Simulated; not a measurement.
# What other settings do to the phonons of GaGeHPb (built on the sites of a database entry of CaGaGeH)

Which inputs matter for the phonons of GaGeHPb (built on the sites of a database entry of CaGaGeH), and which break the run?

Method: DFT PBEsol, scalar-relativistic, plane waves, PAW.

Most raw output is cut from this account.

The structure was built from a prototype and need not be the compound's stable phase.

## 1. The starting structure

It takes space group P3m1 (No. 156, trigonal). The conventional cell has a = 4.197 Å, b = 4.197 Å, c = 4.807 Å, α = 90.00°, β = 90.00°, γ = 120.00°. Pb has 3 H at 2.46 Å nearest. Nearest to Ga lie 1 H at 1.73 Å and 3 Ge at 2.52 Å. Nearest to Ge lie 3 Ga at 2.52 Å. Nearest to H lie 1 Ga at 1.73 Å. Farther neighbours are not listed.

## 2. Linear response at the zone centre

The cell comes from relaxations at this level that are not shown. The zone centre comes first: it holds the modes that light can see, as far as symmetry allows. No field response is asked, since the mesh shows no gap.

File input.yaml:

```yaml
crystal:
  lattice:
    - [4.1969036158, 0.0, 0.0]
    - [-2.0984518079, 3.6346251485, 0.0]
    - [0.0, 0.0, 4.8065094935]
  atoms:
    - { symbol: Pb, position: [0.3333333333, 0.6666666667, 0.011971304] }
    - { symbol: Ga, position: [0.0, 0.0, 0.5638872226] }
    - { symbol: Ge, position: [0.6666666667, 0.3333333333, 0.419165665] }
    - { symbol: H, position: [0.0, 0.0, 0.9237758083] }
kpoints:
  mp_grid: { grid: [12, 12, 10] }
hamiltonian:
  xc: pbesol
scf:
  occupations: { method: methfessel_paxton, width: 0.2 }
output:
  eigenvalues: true
phonons:
  method: dfpt
```

Started as:

```sh
$ dft run input.yaml --threads 8 --pin off --max-ram 14336MiB --backend cpu --events-out ev --progress --plain --runs-dir out
```

Wall time 80 s (8 threads of AMD EPYC 7R13 (Zen 3), shared host); peak memory 2.9 GiB.

This step gave:

| Item | Value |
| --- | --- |
| volume per atom | 18.33 Å³ |
| gap on the k-mesh | 0 eV |
| sum-rule residual before enforcement | 3.13e-5 eV/Å² |
| point group | 3m |
| highest optical mode at the zone centre (no LO-TO term) | 1152 cm⁻¹ |
| lowest optical zone-centre mode | -29.59 cm⁻¹ |

Patterns of degenerate modes are one choice out of their space. The modes at Γ (shares of kinetic energy by element, %) (negative means imaginary):

```
mode  frequency (cm⁻¹)  symmetry  Pb %  Ga %  Ge %  H %
   1             -29.6         E    40    22    37    1
   2             -29.6         E    40    22    37    1
   3               0.0  acoustic    59    20    21    0
   4               0.0  acoustic    59    20    21    0
   5               0.0  acoustic    59    20    21    0
   6              79.4        A1    40    18    42    0
   7             134.6        A1     1    61    37    0
   8             208.2         E     0    58    40    1
   9             208.2         E     0    58    40    1
  10             469.4         E     0     0     2   98
  11             469.4         E     0     0     2   98
  12            1151.8        A1     0     1     0   99
```

Displacements in mode 1 (-29.6 cm⁻¹), the largest set to 1:
```
Pb1  0.42  0.05  0.00
Ga2 -0.53 -0.06  0.00
Ge3 -0.67 -0.07  0.00
H4  -1.00 -0.11  0.00
```

Displacements in mode 6 (79.4 cm⁻¹), the largest set to 1:
```
Pb1  0.00  0.00 -0.58
Ga2  0.00  0.00  0.66
Ge3  0.00  0.00  1.00
H4   0.00  0.00  0.84
```

Before it was imposed, the acoustic sum rule was missed by 3.1e-5 eV/Å². Small misses are needed for a sound result but don't prove that mesh and cutoff are converged. The lowest optical mode is imaginary, 29.6i cm⁻¹, so the energy falls along it.

## 3. Response at finite wavevector

Stability and thermal properties need the whole zone. Linear response on a 3×3×2 q mesh gives force constants as far as a supercell of that size would.

Changes to input.yaml since step 2:

```diff
@@ -20 +20,9 @@
   method: dfpt
+  qmesh: [3, 3, 2]
+  temperatures: { t_max: 1000, t_step: 50 }
+  qpath:
+    path:
+      - [[0.0, 0.0, 0.0], [0.5, 0.0, 0.0], [0.33333333, 0.33333333, 0.0], [0.0, 0.0, 0.0], [0.0, 0.0, 0.5], [0.5, 0.0, 0.5], [0.33333333, 0.33333333, 0.5], [0.0, 0.0, 0.5]]
+      - [[0.5, 0.0, 0.5], [0.5, 0.0, 0.0]]
+      - [[0.33333333, 0.33333333, 0.5], [0.33333333, 0.33333333, 0.0]]
+    npoints: 10
```

Elapsed: 11 min, on 8 threads; peak memory 3.9 GiB; 84 min of CPU time.

Numbers from this step:

* sum-rule residual before enforcement: 3.16e-5 eV/Å²
* lowest frequency on the path: -29.59 cm⁻¹
* highest frequency on the path or at a solved wavevector: 1186 cm⁻¹
* lowest mode on the q mesh (acoustic modes at Γ apart): -29.59 cm⁻¹

Frequencies (cm⁻¹) solved at each irreducible wavevector; negative means imaginary. Frequencies by wavevector, by row:

```
q in reciprocal lattice units  star  mode 1  mode 2  mode 3  mode 4  mode 10  mode 11  mode 12
                        0 0 0     1   -29.6   -29.6       0       0    469.4    469.4     1152
                     0 0 -0.5     1    26.2    26.2    66.9    70.2    527.6    527.6     1186
                   0 0.3333 0     6    10.2    41.4    50.3    61.6    495.6    612.9     1136
                0 0.3333 -0.5     6    20.7    24.2    37.3    71.6    495.6    602.5     1124
              0.3333 0.3333 0     2    29.5    35.8    40.3    84.2    533.7    608.9     1105
           0.3333 0.3333 -0.5     2    14.5    36.6    49.1    78.4    560.1    631.1     1125
```

Symmetry leaves 6 wavevectors to solve. The lowest mode among them, the acoustic zeros apart, lies at Γ and is imaginary, 29.6i cm⁻¹, so the energy falls along it.

## 4. Test: SCF threshold 0.001 eV

The change under test: SCF threshold 0.001 eV. Left out, the threshold of a response run is 1e-10 eV or tighter, since second derivatives need a tighter ground state than energies do; the typed value is looser. Against the base run the input also has a 2×2×2 q mesh and a cap on SCF iterations.

Changes to input.yaml since step 3:

```diff
@@ -16,2 +16,4 @@
   occupations: { method: methfessel_paxton, width: 0.2 }
+  max_iter: 70
+  convergence: { dr2_threshold: 0.001 }
 output:
@@ -20,3 +22,3 @@
   method: dfpt
-  qmesh: [3, 3, 2]
+  qmesh: [2, 2, 2]
   temperatures: { t_max: 1000, t_step: 50 }
```

The job ended after 4.7 min (8 threads; peak memory 2.3 GiB).

This step gave:

```yaml
sum_rule_residual_before_enforcement: 0.03763 eV/Å²
lowest_frequency_on_the_path: -29.55 cm⁻¹
highest_frequency_on_the_path_or_at_a_solved_wavevector: 1187 cm⁻¹
lowest_optical_zone_centre_mode: -29.55 cm⁻¹
lowest_mode_on_the_q_mesh_acoustic_modes_at_gamma_apart: -29.55 cm⁻¹
```

Frequencies (cm⁻¹) solved at each irreducible wavevector; negative means imaginary. Frequencies by wavevector, by row:

```
q in reciprocal lattice units  star  mode 1  mode 2  mode 3  mode 4  mode 10  mode 11  mode 12
                        0 0 0     1   -29.6   -29.6       0       0    469.4    469.4     1152
                     0 0 -0.5     1    26.2    26.2    66.9    70.2    527.6    527.6     1186
                     0 -0.5 0     3    15.3    41.8    53.2    61.9    494.4    631.6     1121
                  0 -0.5 -0.5     3    15.3    22.1      39    68.9    487.1      637     1117
```

Patterns of degenerate modes are one choice out of their space. Modes at Γ, with each element's share of the kinetic energy (negative means imaginary):

(Unchanged from step 2.)

With SCF threshold 0.001 eV the modes at Γ move by less than 0.1 cm⁻¹. The program converged the ground state far past the typed threshold, as a response run does, so the frequencies hardly move; the sum-rule residuals can still show it.

## 5. Test: a typed displacement of 0.03 Å

The change under test: a typed displacement of 0.03 Å. A short step drowns in force noise and a long one picks up anharmonic terms. Against the base run the input also has finite displacements, to which this key belongs, in place of linear response, in the unit cell.

input.yaml, the sections that differ from step 4:

```yaml
scf:
  occupations: { method: methfessel_paxton, width: 0.2 }
phonons:
  method: fd
  supercell: [1, 1, 1]
  amplitude: 0.03
# crystal, kpoints, hamiltonian, output: as in step 4
```

It took 55 s on 8 threads; peak memory 1.1 GiB.

This step gave:

- sum-rule residual before enforcement: 0.003189 eV/Å²
- lowest optical zone-centre mode: -29.1 cm⁻¹

Patterns of degenerate modes are one choice out of their space. The modes at Γ (shares of kinetic energy by element, %) (negative means imaginary):

```
mode  frequency (cm⁻¹)  symmetry  Pb %  Ga %  Ge %  H %
   1             -29.1         E    40    22    37    1
   2             -29.1         E    40    22    37    1
   3               0.0  acoustic    59    20    21    0
   4               0.0  acoustic    59    20    21    0
   5               0.0  acoustic    59    20    21    0
   6              79.5        A1    40    18    42    0
   7             134.6        A1     1    61    37    0
   8             208.3         E     0    58    40    1
   9             208.3         E     0    58    40    1
  10             468.8         E     0     0     2   98
  11             468.8         E     0     0     2   98
  12            1151.7        A1     0     1     0   99
```

With finite displacements and a typed displacement of 0.03 Å in place of linear response, the modes at Γ move by up to 0.5 cm⁻¹.

## 6. What came out

| Quantity | Value |
| --- | --- |
| highest optical mode at the zone centre (no LO-TO term), base | 1152 cm⁻¹ |
| lowest optical zone-centre mode, base | -29.6 cm⁻¹ |
| highest optical mode at the zone centre (no LO-TO term), SCF threshold 0.001 eV | 1152 cm⁻¹ |
| lowest optical zone-centre mode, SCF threshold 0.001 eV | -29.6 cm⁻¹ |
| highest optical mode at the zone centre (no LO-TO term), a typed displacement of 0.03 Å | 1152 cm⁻¹ |
| lowest optical zone-centre mode, a typed displacement of 0.03 Å | -29.1 cm⁻¹ |

In words: With SCF threshold 0.001 eV the modes at Γ move by less than 0.1 cm⁻¹. The program converged the ground state far past the typed threshold, as a response run does, so the frequencies hardly move; the sum-rule residuals can still show it. With finite displacements and a typed displacement of 0.03 Å in place of linear response, the modes at Γ move by up to 0.5 cm⁻¹. The base run itself has imaginary modes: it ran to its end, but the structure is not a minimum. With no gap, or one that is small against the smearing, the frequencies hang on the k mesh and the smearing, most of all near Kohn anomalies. Spin-orbit coupling is left out, which can matter for the heavy elements here. A phonon run warned that its eigensolver left some bands unconverged in a pass. The starting cell was built on a prototype and not taken from a measurement, so the phase need not exist. These are harmonic frequencies at zero temperature: anharmonic shifts, linewidths and thermal expansion are left out.

[Logs are printed without paths, hosts, clocks, repeated set-up lines and the standing remarks that a program may print on its own settings, such as how far it seeks lower states.]

[Hosts, paths, dates, database ids (printed as entryN), source tags and the programs' standing remarks are cut or masked in the printed files.]
